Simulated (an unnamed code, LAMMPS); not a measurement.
# Hybrid functionals on amorphous In2O3 (395 atoms), part 2 of 3

Aim: see how levels and forces of amorphous In2O3 (395 atoms) change from semilocal to hybrid functionals, and at what cost.

unnamed code; Kohn-Sham DFT, PBE, PAW (set soft_1), plane waves.

The cell: 158 In and 237 O. The quench rate of 200 K/ps far exceeds what a furnace or splat quench reaches. The network of bonds at the start is that of the classical potential that made the cell. Only the Γ point is sampled, in a cell whose shortest periodic width is 18 Å.

So far. Step 4 (Functional r2SCAN (500 eV)): Forces differ from the reference by 62 meV/Å r.m.s., 24 % of their size; the pressure by -5.7 GPa. It took 13 s and 14 cycles; the reference's time can't be set against it, since the two runs asked for unlike analyses.

## (5) Functional LDA

LDA has no gradient correction and tends to overbind. Besides, the PAW files stay those made for the reference's functional, with frozen core and local potential made anew for this one.

This step: Kohn-Sham DFT, LDA, PAW (set soft_1), plane waves (unnamed code).

File input.yaml:

```yaml
crystal:
  lattice:
    - [17.78341, 0.0, 0.0]
    - [0.0, 17.78341, 0.0]
    - [0.0, 0.0, 17.78341]
  atoms:
    [... the 395 atom lines of step 3 ...]
kpoints:
  mp_grid: { grid: [1, 1, 1] }
hamiltonian:
  xc: lda
  pseudopotentials: { kind: paw, paw: { folder: soft_1 }, xc_functional: pbe }
scf:
  occupations: { method: gaussian, width: 0.025 }
output:
  forces: true
  stress: true
  populations: true
  dos:
    method: { smearing: { sigma: 0.08 } }
    de: 0.1
    projected: { site_lists: { In: [In], O: [O] } }
  eigenvalues: true
```

Run with:

```bash
dft run input.yaml --threads 32 --pin off --max-ram 143360MiB --backend cuda --events-out ev --progress --plain --runs-dir out
```

Numbers of over 12 decimals in the logs are rounded to 6 here.

The log of the run:

```text
[...]
GPU FFT provider: cuFFT
GPU libraries: cuBLAS 13.8.1, cuFFT 12.4.0, cuSOLVER 12.3.2
[...]
Crystal: 395 atoms, lattice volume = 5623.998 Å³
Basis set: ecut = 420 eV, 110003 PW (Γ)
Bands: 2133, of which v1, the nominal top of the filled ones, is band 1738 counted from 1 (1737 counted from 0)
Symmetry: 1 space group operations
[...]
k-points: 1
[...]
GPU buffer pool allocated for 1728000 grid points (all kernels)
[...]
SCF iter   1: F=—  HF=-993842.766604 eV  |F-HF|=—  |Δ(HF+E_count)|=         —  Δρ=5.79e-2  dr2=1.27e2  ethr=3.10e-3  ⟨swp⟩=6.0  Hψ=7903  notcnv=0
[...]
SCF iter  26: F=—  HF=-993800.854869 eV  |F-HF|=—  |Δ(HF+E_count)|=   3.05e-8  Δρ=1.31e-6  dr2=1.35e-7  ethr=8.70e-12  ⟨swp⟩=2.0  Hψ=3459  notcnv=0  defer=388
SCF iter  27: F=-993800.854869 eV  HF=-993800.854869 eV  |F-HF|=5.74e-8  |Δ(HF+E_count)|=   1.54e-8  Δρ=8.99e-7  dr2=6.40e-8  ethr=2.88e-12  ⟨swp⟩=11.0  Hψ=7833  notcnv=0
SCF 1 converged in 27 iterations: F = -993800.854869 eV  dr2 = 6.40e-8
[...]
SCF converged after 27 iterations
Free energy (F): -993800.854869 eV
[...]
Internal energy: -993800.840069 eV  (E = F + TS)
E sigma→0 (E₀):  -993800.847469 eV
Entropy (-TS):   -0.014800 eV (-0.037 meV/atom)
Fermi energy:    7.434969 eV
[...]
Σ components = -993800.854869   (vs F -993800.854869, Δ=0.00e0)
--- Forces (eV/Å), atoms counted from 1 ---
[... 395 lines of forces left out ...]
  max |Σ_I F_I| component: 2.27e-4 eV/Å
--- Stress (GPa, compression-positive) ---
      -11.625603      -0.006696      -0.014812
       -0.006696     -11.258163      -0.019830
       -0.014812      -0.019830     -11.112282
  P = ⅓ Tr σ = -11.3320 GPa (-113.320 kbar)
--- Band table (eV) ---
[... left out ...]
--- Löwdin populations: 395 sites ---
  site symbol       q [e]
[... 395 lines, one an atom, left out ...]
  spilling = 0.003420 (of n_electrons = 3476.000000)
```

Wall time 10 s (1 × NVIDIA GB200 with 32 threads of Arm Neoverse V2, shared host); peak memory 3.5 GiB.

That memory is the host's; the program planned up to 25.2 GiB on the GPU.

Keys that differ from the reference: hamiltonian.pseudopotentials.xc_functional = "pbe" and hamiltonian.xc = "lda".

Forces differ from the reference by 110 meV/Å r.m.s., 42 % of their size; the pressure by -9.6 GPa.

## (6) Functional HSE06, support functions

HSE06 mixes in a quarter of exact exchange at short range, which counters self-interaction, at a higher cost. Besides, the program derives a nominal cutoff of 464 eV for this run, against the reference's 420 and the basis becomes support functions.

This step: Kohn-Sham DFT, HSE06, PAW (set soft_1), localised support functions (medium) (unnamed code).

input.yaml, the sections that differ from step 5:

```yaml
hamiltonian:
  xc: hse06
  pseudopotentials: { kind: paw, paw: { folder: soft_1 } }
scf:
  occupations: { method: gaussian, width: 0.025 }
  eigensolver: { kind: { support_functions: { accuracy: medium } } }
  mixing: { beta: 0.4 }
  max_iter: 150
output:
  forces: true
  stress: true
  populations: true
  dos:
    method: { smearing: { sigma: 0.08 } }
    de: 0.1
    projected: { site_lists: { In: [In], O: [O] } }
# crystal, kpoints: as in step 5
```

The log of the run:

```text
Warning: scf.eigensolver.kind.support_functions: disabling space-group detection — the functions' gradient is summed over unrotated k-points, so no spatial operation reduces the k-mesh or symmetrises the density; time reversal is kept, so that k and −k are solved as one point where they differ and the mesh holds both, and exact exchange and, on two spinor components, a DFT+U term hold to it where the run has them: [...]
Warning: basis.ecutwfc = 464 eV, auto-derived: no grid that the accuracy of the support functions lays serves the files at the lower one that their records recommend; a deck with other species or settings can derive another value
settings of this run that can trade accuracy for cost: scf.eigensolver.kind.support_functions [...]
[...]
GPU FFT provider: cuFFT
GPU libraries: cuBLAS 13.8.1, cuFFT 12.4.0, cuSOLVER 12.3.2
[...]
Crystal: 395 atoms, lattice volume = 5623.998 Å³
Basis set: ecut = 464 eV, 127603 PW (Γ), exchange–correlation on 250×250×250 points (8 copies of the dense FFT grid, shifted against one another)
Bands: 2086, of which v1, the nominal top of the filled ones, is band 1738 counted from 1 (1737 counted from 0)
Symmetry: 1 space group operations
k-points: 1
[...]
GPU buffer pool allocated for 1953125 grid points (all kernels)
Eigensolver: Support functions (medium, 96×96×96 points, laid for a spacing of at most 0.189343 Å, radius 4.048383 Å, 1 species' potentials softened for the grid, 2 wholly corrected for its errors in the mean over positions, 2 with the egg-box correction, [...]
[...]
Frozen-core exchange: fock
SCF iter   1: F=—  HF=-1019105.453813 eV  |F-HF|=—  |Δ(HF+E_count)|=         —  Δρ=8.71e-2  dr2=3.32e2  ethr=1.00e-1
[...]
SCF iter  14: F=—  HF=-1019474.923305 eV  |F-HF|=—  |Δ(HF+E_count)|=   4.94e-3  Δρ=6.23e-6  dr2=1.91e-6  ethr=2.26e-10  κ⁻¹=1.1e-6(r=8)
SCF iter  15: F=-1019474.923329 eV  HF=-1019474.923329 eV  |F-HF|=3.61e-8  |Δ(HF+E_count)|=   2.32e-5  Δρ=2.54e-6  dr2=5.29e-7  ethr=5.49e-11
No other occupation of the levels around the gap (1.346 eV) was tried. Of the excitations found among 13 occupied and 13 unoccupied levels over 4.16 eV the one that comes closest to being self-consistent, from an occupied level near O atom 313 (100 % of it band 1737) into an unoccupied one near O atom 322 (100 % of it band 1738), [...]
SCF 1 converged in 15 iterations: F = -1019474.996897 eV  dr2 = 5.29e-7
[...]
output.dos: on the support functions the solved levels are converged up to 7.666 eV from the Fermi level, so that the curves end at 7.216 eV, below the run's highest bands: a larger scf.n_extra_bands or scf.max_iter (beside forces or a stress its default or more) can extend them
SCF converged after 15 iterations
Stability not checked: this state was not tested for a lower state beside it, because the mixer in use, unlike msr1, does not test its closes by its own steps (another_mixer; see scf.mixing.algorithm and scf.lower_state_search)
Free energy (F): -1019474.996897 eV
Frozen-core exchange: fock
[...]
Internal energy: -1019474.996897 eV  (E = F + TS)
E sigma→0 (E₀):  -1019474.996897 eV
Fermi energy:    7.567386 eV
[...]
Σ components = -1019474.996897   (vs F -1019474.996897, Δ=0.00e0)
Long-range exchange: its coarse grid errs by some 6.4e-4 eV a cell, by an estimate without the compensation charges of PAW files and what lies past its reach
--- Forces (eV/Å), atoms counted from 1 ---
[... 395 lines of forces left out ...]
  max |Σ_I F_I| component: 4.38e-3 eV/Å
--- Stress (GPa, compression-positive) ---
       -8.687640       0.005330       0.011105
        0.005330      -8.268815      -0.037419
        0.011105      -0.037420      -8.105119
  P = ⅓ Tr σ = -8.3539 GPa (-83.539 kbar)
--- Band table (eV) ---
[... left out ...]
  guard bands above this table: 143 of the run's 2086 bands (output.publish_guard_bands: true publishes all)
--- Löwdin populations: 395 sites ---
  site symbol       q [e]
[... 395 lines, one an atom, left out ...]
  spilling = 0.003814 (of n_electrons = 3476.000000)
```

Elapsed: 41 s, on 1 × NVIDIA GB200 with 32 threads; peak memory 5.2 GiB.

That memory is the host's; the program planned up to 29.1 GiB on the GPU.

The program notes that the band table was not solved further than the SCF left it and it switched symmetry off.

Keys that differ from the reference: hamiltonian.xc = "hse06", support_functions.accuracy = "medium", scf.max_iter = 150 and scf.mixing.beta = 0.4.

Forces differ from the reference by 113 meV/Å r.m.s., 43 % of their size; the pressure by -6.6 GPa. It took 41 s and 15 cycles; the reference's time can't be set against it, since the two runs asked for unlike analyses.

## (7) Functional PBEsol

PBEsol restores the gradient expansion of exchange for slowly varying densities and usually gives shorter bonds in solids than PBE. Besides, the PAW files stay those made for the reference's functional, with frozen core and local potential made anew for this one.

This step: Kohn-Sham DFT, PBEsol, PAW (set soft_1), plane waves (unnamed code).

input.yaml, the sections that differ from step 6:

```yaml
hamiltonian:
  xc: pbesol
  pseudopotentials: { kind: paw, paw: { folder: soft_1 }, xc_functional: pbe }
scf:
  occupations: { method: gaussian, width: 0.025 }
output:
  forces: true
  stress: true
  populations: true
  dos:
    method: { smearing: { sigma: 0.08 } }
    de: 0.1
    projected: { site_lists: { In: [In], O: [O] } }
  eigenvalues: true
# crystal, kpoints: as in step 6
```

The log of the run:

```text
[...]
GPU FFT provider: cuFFT
GPU libraries: cuBLAS 13.8.1, cuFFT 12.4.0, cuSOLVER 12.3.2
[...]
Crystal: 395 atoms, lattice volume = 5623.998 Å³
Basis set: ecut = 420 eV, 110003 PW (Γ), exchange–correlation on 240×240×240 points (8 copies of the dense FFT grid, shifted against one another)
Bands: 2133, of which v1, the nominal top of the filled ones, is band 1738 counted from 1 (1737 counted from 0)
Symmetry: 1 space group operations
[...]
k-points: 1
[...]
GPU buffer pool allocated for 1728000 grid points (all kernels)
[...]
SCF iter   1: F=—  HF=-1005951.743653 eV  |F-HF|=—  |Δ(HF+E_count)|=         —  Δρ=6.05e-2  dr2=1.37e2  ethr=3.10e-3  ⟨swp⟩=6.0  Hψ=7901  notcnv=0
[...]
SCF iter  25: F=—  HF=-1005912.188370 eV  |F-HF|=—  |Δ(HF+E_count)|=   2.57e-8  Δρ=1.38e-6  dr2=1.76e-7  ethr=1.16e-11  ⟨swp⟩=2.0  Hψ=3461  notcnv=0  defer=388
SCF iter  26: F=-1005912.188370 eV  HF=-1005912.188370 eV  |F-HF|=5.84e-8  |Δ(HF+E_count)|=   2.08e-8  Δρ=8.79e-7  dr2=6.63e-8  ethr=2.88e-12  ⟨swp⟩=11.0  Hψ=9525  notcnv=0
SCF 1 converged in 26 iterations: F = -1005912.188370 eV  dr2 = 6.63e-8
[...]
SCF converged after 26 iterations
Free energy (F): -1005912.188370 eV
[...]
Internal energy: -1005912.178517 eV  (E = F + TS)
E sigma→0 (E₀):  -1005912.183444 eV
Entropy (-TS):   -0.009853 eV (-0.025 meV/atom)
Fermi energy:    7.726894 eV
[...]
Σ components = -1005912.188370   (vs F -1005912.188370, Δ=0.00e0)
--- Forces (eV/Å), atoms counted from 1 ---
[... 395 lines of forces left out ...]
  max |Σ_I F_I| component: 2.80e-5 eV/Å
--- Stress (GPa, compression-positive) ---
       -7.179050      -0.025309      -0.008914
       -0.025309      -6.890979      -0.007887
       -0.008914      -0.007887      -6.772329
  P = ⅓ Tr σ = -6.9475 GPa (-69.475 kbar)
--- Band table (eV) ---
[... left out ...]
--- Löwdin populations: 395 sites ---
  site symbol       q [e]
[... 395 lines, one an atom, left out ...]
  spilling = 0.003459 (of n_electrons = 3476.000000)
```

Wall time 8.9 s (1 × NVIDIA GB200 with 32 threads); peak memory 3.4 GiB; 24 s of CPU time.

That memory is the host's; the program planned up to 25.1 GiB on the GPU.

Keys that differ from the reference: hamiltonian.pseudopotentials.xc_functional = "pbe" and hamiltonian.xc = "pbesol".

Forces differ from the reference by 55 meV/Å r.m.s., 21 % of their size; the pressure by -5.2 GPa.

## (8) Other settings

Changed here: scf.eigensolver.kind = "davidson", scf.initial_density.chi_scale = 0.1 and scf.lower_state_search = "light".

This step: Kohn-Sham DFT, PBE, PAW (set soft_1), plane waves (unnamed code).

input.yaml, the sections that differ from step 7:

```yaml
hamiltonian:
  xc: pbe
  pseudopotentials: { kind: paw, paw: { folder: soft_1 } }
scf:
  occupations: { method: gaussian, width: 0.025 }
  initial_density: { chi_scale: 0.1 }
  eigensolver: { kind: davidson }
  lower_state_search: light
output:
  forces: true
  stress: true
  populations: true
  dos:
    method: { smearing: { sigma: 0.1 } }
    de: 0.1
    projected: { site_lists: { In: [In], O: [O] } }
  eigenvalues: true
# crystal, kpoints: as in step 7
```

The log of the run:

```text
[...]
GPU FFT provider: cuFFT
GPU libraries: cuBLAS 13.8.1, cuFFT 12.4.0, cuSOLVER 12.3.2
[...]
Crystal: 395 atoms, lattice volume = 5623.998 Å³
Basis set: ecut = 420 eV, 110003 PW (Γ), exchange–correlation on 240×240×240 points (8 copies of the dense FFT grid, shifted against one another)
Bands: 2133, of which v1, the nominal top of the filled ones, is band 1738 counted from 1 (1737 counted from 0)
Symmetry: 1 space group operations
[...]
k-points: 1
[...]
GPU buffer pool allocated for 1728000 grid points (all kernels)
[...]
SCF iter   1: F=—  HF=-1018949.926991 eV  |F-HF|=—  |Δ(HF+E_count)|=         —  Δρ=6.43e-2  dr2=1.68e2  ethr=1.00e-1  ⟨swp⟩=4.0  Hψ=6140  notcnv=0
[...]
iter 4 solved again at ethr=5.20e-5 eV; its pass at ethr=8.86e-4 eV (dr2=1.81e0 eV) is discarded
SCF iter   4: F=—  HF=-1018915.280633 eV  |F-HF|=—  |Δ(HF+E_count)|=    2.43e0  Δρ=6.49e-3  dr2=2.16e0  ethr=5.20e-5  ⟨swp⟩=11.0  Hψ=10375  notcnv=0  defer=67
eigensolver tolerance schedule calibrated: the retry pair's looser diagonalisation under-reported the residual by θ = 0.16 (0.13/decade); ethr = c·dr2/N_el runs at the constant in force after the calibration composes with the one it found (an armed cap, an earlier calibration), c = 5.8e-2
SCF iter   5: F=—  HF=-1018915.196725 eV  |F-HF|=—  |Δ(HF+E_count)|=   8.39e-2  Δρ=4.70e-3  dr2=1.25e0  ethr=3.59e-5  ⟨swp⟩=20.0  Hψ=6603  notcnv=1  defer=19
SCF iter   6: F=—  HF=-1018915.002908 eV  |F-HF|=—  |Δ(HF+E_count)|=   1.94e-1  Δρ=1.56e-3  dr2=1.86e-1  ethr=2.08e-5  ⟨swp⟩=20.0  Hψ=5304  notcnv=2  defer=12
[...]
SCF iter  22: F=—  HF=-1018914.987895 eV  |F-HF|=—  |Δ(HF+E_count)|=   2.20e-8  Δρ=1.50e-6  dr2=2.22e-7  ethr=8.32e-12 (applied; sched 7.83e-12)  ⟨swp⟩=5.0  Hψ=3924  notcnv=0  defer=8
SCF iter  23: F=-1018914.987895 eV  HF=-1018914.987895 eV  |F-HF|=7.65e-8  |Δ(HF+E_count)|=   1.87e-8  Δρ=9.43e-7  dr2=9.04e-8  ethr=8.29e-12 (applied; sched 3.69e-12)  ⟨swp⟩=4.0  Hψ=3904  notcnv=0  defer=8
SCF 1 converged in 23 iterations: F = -1018914.987895 eV  dr2 = 9.04e-8
  Residual-converged pass: ⟨swp⟩=3.0  Hψ=3870  notcnv=0  max |occ|·‖R‖ = 5.7e-6 eV (tolerance 6.7e-6 eV)  dr2=9.01e-8  dr2_onsite=2.02e-9  max |Δocc| = 9.1e-13
[...]
SCF converged after 23 iterations
Free energy (F): -1018914.987895 eV
[...]
Internal energy: -1018914.983857 eV  (E = F + TS)
E sigma→0 (E₀):  -1018914.985876 eV
Entropy (-TS):   -0.004038 eV (-0.010 meV/atom)
Fermi energy:    7.950772 eV
[...]
Σ components = -1018914.987895   (vs F -1018914.987895, Δ=0.00e0)
--- Forces (eV/Å), atoms counted from 1 ---
[... 395 lines of forces left out ...]
  max |Σ_I F_I| component: 1.54e-5 eV/Å
--- Stress (GPa, compression-positive) ---
       -1.933038      -0.043894       0.008332
       -0.043894      -1.715882       0.002146
        0.008332       0.002146      -1.631838
  P = ⅓ Tr σ = -1.7603 GPa (-17.603 kbar)
--- Band table (eV) ---
[... left out ...]
--- Löwdin populations: 395 sites ---
  site symbol       q [e]
[... 395 lines, one an atom, left out ...]
  spilling = 0.003367 (of n_electrons = 3476.000000)
```

Wall time 14 s (1 × NVIDIA GB200 with 32 threads); peak memory 3.9 GiB; 32 s of CPU time.

That memory is the host's; the program planned up to 32.4 GiB on the GPU.

Forces differ from the reference by 0.007 meV/Å r.m.s., 0.0025 % of their size. It took 14 s and 23 cycles; the reference's time can't be set against it, since the two runs asked for unlike analyses.

## (9) What each setting buys

Differences are against the plane-wave reference (Kohn-Sham DFT, PBE, PAW (set soft_1), plane waves), whose r.m.s. force component is 0.262 eV/Å. Energies are set beside the reference only for runs with its functional, potentials and electron count. Times are for 1 × NVIDIA GB200 with 32 threads of Arm Neoverse V2, shared host. The reference's time includes grids, which some other runs skip.

| run | Δ force, r.m.s. (meV/Å) | share of r.m.s. force (%) | Δ energy (meV/atom) | Δ pressure (GPa) | cycles | time | host memory (GiB) | planned on the GPU (GiB) |
| --- | --- | --- | --- | --- | --- | --- | --- | --- |
| reference | - | - | - | - | 23 | 9 s | 3.5 | 25 |
| functional r2SCAN (500 eV) | 62.1 | 23.7 | - | -5.71 | 14 | 13 s | 4.1 | 32 |
| functional LDA | 110 | 42.1 | - | -9.57 | 27 | 10 s | 3.5 | 25 |
| functional HSE06, support functions | 113 | 43.1 | - | -6.59 | 15 | 41 s | 5.2 | 29 |
| functional PBEsol | 55.3 | 21.1 | - | -5.19 | 26 | 8.9 s | 3.4 | 25 |
| scf.eigensolver.kind = "davidson", scf.initial_density.chi_scale = 0.1 and scf.lower_state_search = "light" | 0.007 | 0.0025 | 0 | 0 | 23 | 14 s | 3.9 | 32 |

## (10) What the reference run shows

With the settings judged, the reference run is read for its physics.

Neighbours are counted within 2.73 Å (O-In), 2.90 Å (In-In).

Length of the force by element and coordination:

| element | coordination | atoms | mean length of the force (eV/Å) | spread | least | most |
| --- | --- | --- | --- | --- | --- | --- |
| In | all | 158 | 0.544 | 0.247 | 0.0834 | 1.29 |
| In | 4 | 6 | 0.509 | 0.217 | 0.251 | 0.859 |
| In | 5 | 70 | 0.481 | 0.235 | 0.108 | 1.29 |
| In | 6 | 77 | 0.586 | 0.240 | 0.0834 | 1.11 |
| In | 7 | 5 | 0.810 | 0.247 | 0.469 | 1.08 |
| O | all | 237 | 0.294 | 0.133 | 0.0492 | 0.767 |
| O | 3 | 82 | 0.292 | 0.123 | 0.0692 | 0.652 |
| O | 4 | 154 | 0.296 | 0.138 | 0.0492 | 0.767 |
| O | 5 | 1 | 0.160 | 0 | 0.160 | 0.160 |

(Continued in part 3 of 3.)

[Logs are printed without paths, hosts, clocks, repeated set-up lines and the standing remarks that a program may print on its own settings, such as how far it seeks lower states.]

[Hosts, paths, dates, database ids (printed as entryN), source tags and the programs' standing remarks are cut or masked in the printed files.]
